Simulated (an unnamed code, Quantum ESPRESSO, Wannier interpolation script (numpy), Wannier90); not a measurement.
# Berry curvature and Hall response of 2H MoCl2 monolayer, part 2 of 2

Aim: the intrinsic anomalous Hall and Nernst conductivities of 2H MoCl2 monolayer, and how far they are converged.

Quantum ESPRESSO and Wannier90; PBE, plane waves, spinors with spin–orbit coupling; Wannier interpolation.

So far. Step 11 (Berry-phase sums): On the meshes from coarse to fine the spin Hall component z:xy at 300 K reads 0.773, 0.771 and 0.768 (hbar/e) e²/h. The last step changes it by under 1 %, so at the Fermi energy the sum has settled for this model.

### 11. Berry-phase sums (continued)

T = 300 K, mesh [195, 195, 1]. Anomalous Hall conductivity, xy against shift of the Fermi energy, zero at the neutral filling:

```csv
shift of the Fermi energy (eV),"anomalous Hall conductivity, xy (e²/h)"
-1.50,-0.018
-1.40,-0.007
-1.35,-0.002
-1.25,0.009
-1.20,0.028
-1.10,0.07
-1.00,0.17
-0.95,0.233
-0.85,0.433
-0.75,0.607
-0.70,0.377
-0.60,-0.396
-0.55,-0.635
-0.45,-0.611
-0.35,-0.136
-0.30,-0.059
-0.20,0.073
-0.10,0.185
-0.05,0.046
0.00,-0.011
0.05,-0.026
0.10,-0.09
0.20,0.077
0.30,0.781
0.35,0.831
0.45,0.667
0.55,1.22
0.60,1.21
0.70,0.572
0.75,-0.144
0.85,-0.827
0.95,-0.789
1.00,-0.624
1.10,-0.659
1.20,-0.574
1.25,-0.093
1.35,0.065
1.40,0.03
1.50,0.011
```

T = 300 K, mesh [195, 195, 1]. The spin Hall conductivity, z:xy by shift of the Fermi energy, zero at the neutral filling:

shift of the Fermi energy (eV), spin Hall conductivity, z:xy ((hbar/e) e²/h) and a bar from the least value:
```
    -1.50     -0.005 ###########
    -1.40      0.000 ###########
    -1.35      0.003 ###########
    -1.25     -0.001 ###########
    -1.20     -0.011 ###########
    -1.10     -0.032 ###########
    -1.00     -0.085 #########
    -0.95     -0.129 ########
    -0.85     -0.278 #####
    -0.75     -0.472 
    -0.70     -0.449 #
    -0.60     -0.353 ###
    -0.55     -0.410 ##
    -0.45     -0.353 ###
    -0.35     -0.097 #########
    -0.30     -0.049 ##########
    -0.20      0.049 #############
    -0.10      0.449 ######################
    -0.05      0.696 ############################
     0.00      0.768 ##############################
     0.05      0.696 ############################
     0.10      0.599 ##########################
     0.20      0.554 #########################
     0.30      0.747 #############################
     0.35      0.698 ############################
     0.45      0.428 ######################
     0.55      0.171 ################
     0.60      0.106 ##############
     0.70      0.115 ##############
     0.75     -0.031 ###########
     0.85     -0.159 ########
     0.95     -0.266 #####
     1.00     -0.180 #######
     1.10     -0.072 ##########
     1.20      0.012 ############
     1.25      0.090 ##############
     1.35      0.021 ############
     1.40      0.000 ###########
     1.50     -0.007 ###########
```

Sign(Ω) log10(1 + |Ω|/Å²), Ω along z of the filled states over k along [1.0, 0.0, 0.0] and k along [0.0, 1.0, 0.0].

Values, 12 rows by 16 columns, each cell a mean:
```
 0.03 -0.17  0.10  0.08 -0.10  0.13 -0.03 -0.10  0.10  0.30  0.29 -0.34 -0.46  0.21  0.37  0.18
 0.10 -0.11  0.33  0.38  0.15  0.16  0.39  0.33 -0.04  0.12  0.30  0.56  0.90  0.81  0.58  0.26
-0.43 -0.37 -0.43  0.01  0.25 -0.15  0.03  0.19 -0.39 -0.42 -0.29 -0.43  0.49  0.89  0.77 -0.55
-0.41 -0.10 -0.25 -0.20 -0.55 -0.77 -0.91 -0.72 -0.31 -0.24 -0.19 -0.12 -0.62  0.37  0.55 -0.39
-0.06 -0.35 -0.29 -0.10  0.77  0.91  0.18  0.21  0.96  0.79  0.04 -0.26 -0.40 -0.06  0.39  0.30
 0.13 -0.14 -0.38 -0.25 -0.04  1.14  1.12  0.32  0.62  1.35  0.42 -0.36 -0.45 -0.19  0.13  0.13
-0.14 -0.13  0.31  0.31 -0.15 -0.65 -0.05  0.51  0.15  0.81 -0.39 -0.85  0.15  0.36  0.21 -0.13
-0.30 -0.39  0.08  0.30  0.24 -0.32 -0.87 -0.22  1.20  1.24 -0.22 -0.95 -0.24  0.27  0.30  0.04
-0.03 -0.61 -0.47  0.08 -0.07  0.16  0.12 -0.40  0.05  0.93  0.45 -0.76  0.15  0.23  0.03 -0.08
 0.17 -0.77 -1.02 -0.50 -0.07  0.14  0.40  0.27 -0.32 -0.19 -0.15 -0.24 -0.20  0.33  0.33  0.05
-0.28 -0.63 -0.90 -0.99 -0.63 -0.31 -0.11  0.13 -0.22 -0.42 -0.20 -0.18 -0.45 -0.15  0.16 -0.10
-0.18 -0.37 -0.30  0.14 -0.12 -0.30 -0.30 -0.10  0.10  0.04 -0.27 -0.34 -0.50 -0.08  0.16 -0.03
```
Columns: k along [1.0, 0.0, 0.0] from -0.5 to 0.5; rows upwards: k along [0.0, 1.0, 0.0] from -0.5 to 0.5.

### 12. Spin Hall conductivity by postw90

postw90 gives one component by its own formula, as a check of size and sign.

The input, w.win:

```
(the same file with)
berry = true
berry_task = shc
shc_method = qiao
berry_kmesh = 60 60 1
shc_alpha = 1
shc_beta = 2
shc_gamma = 3
kubo_adpt_smr = false
kubo_smr_fixed_en_width = 0.1
fermi_energy_min = 1.2156
fermi_energy_max = 3.2156
fermi_energy_step = 0.1
```

Started as:

```console
> OMP_NUM_THREADS=1 mpirun -n 4 postw90.x w > shc.out
```

T = 0 K, mesh [60, 60, 1]. Spin Hall conductivity, z:xy against shift of the Fermi energy, zero at the Fermi energy typed for the model:

```csv
shift of the Fermi energy (eV),"spin Hall conductivity, z:xy ((hbar/e) e²/h)"
-1.000,-0.068
-0.900,-0.149
-0.800,-0.257
-0.700,-0.402
-0.600,-0.249
-0.500,-0.339
-0.400,-0.201
-0.300,-0.065
-0.200,-0.007
-0.100,0.146
0.000,0.488
0.100,0.424
0.200,0.4
0.300,0.548
0.400,0.45
0.500,0.217
0.600,-0.04
0.700,-0.018
0.800,-0.136
0.900,-0.153
1.000,-0.241
```

The scan is centred on the Fermi energy typed for the model. At zero temperature and on this coarse mesh it is a rough check: at zero shift it gives 0.488 against 0.768 from the script's dense sum, whose Fermi energy is moved by +23 meV.

### 13. Outcome

```json
{
 "state": "ferromagnetic",
 "anomalous Hall conductivity at 300 K, σ_xy": "-0.011 e²/h",
 "anomalous Nernst conductivity at 300 K": "0.12 nA/K, in doubt",
 "spin Hall conductivity z:xy (spin:current,field) at 300 K": "0.768 (hbar/e) e²/h",
 "Wannier functions": "28, miss along the path 36 meV r.m.s. near the Fermi energy"
}
```

What this shows: At 300 K the intrinsic Hall conductivity of the sheet is -0.011 e²/h. The spin Hall conductivity z:xy is 0.768 (hbar/e) e²/h. Within ±1.0 eV this spin Hall component is largest in size, about 0.77, with the Fermi energy shifted by 0.00 eV, and it changes sign in that range; away from zero shift the mesh wasn't checked. In doubt: the Nernst value (on a common mesh the model from a second program gives 0.404 against 0.122 for one component). A shift of the Fermi energy by ±0.1 eV moves the largest component between -0.09 and 0.185 e²/h, so doping, disorder or another functional can change it much. The curvature on the map reaches about 90 Å². In the results only the spin Hall component with the spin along the moments is given; where spin–orbit splittings are small, it also hangs on the damping of close pairs (0.02 eV here). Only the intrinsic part is computed; wherever there are carriers, scattering adds side-jump and skew parts of either sign. The moments ended far under the typed ones, so the state and its Hall response may hang strongly on the settings. Without a Hubbard U, semilocal functionals describe the d shells of such compounds poorly.

[Logs and program files are shortened in this print: banners, set-up blocks, solver, clock and traceback lines can be left out without a mark of their own.]

[Logs are printed without paths, hosts, clocks, repeated set-up lines and the standing remarks that a program may print on its own settings, such as how far it seeks lower states.]

[Hosts, paths, dates, database ids (printed as entryN), source tags and the programs' standing remarks are cut or masked in the printed files.]

[Where a cell is said to come from a database of computed structures, the database is the Materials Project.]

[Lattice constants of own cells that a recipe calls measured were typed without a cited source.]

[This study's Quantum ESPRESSO runs used version 7.5.]
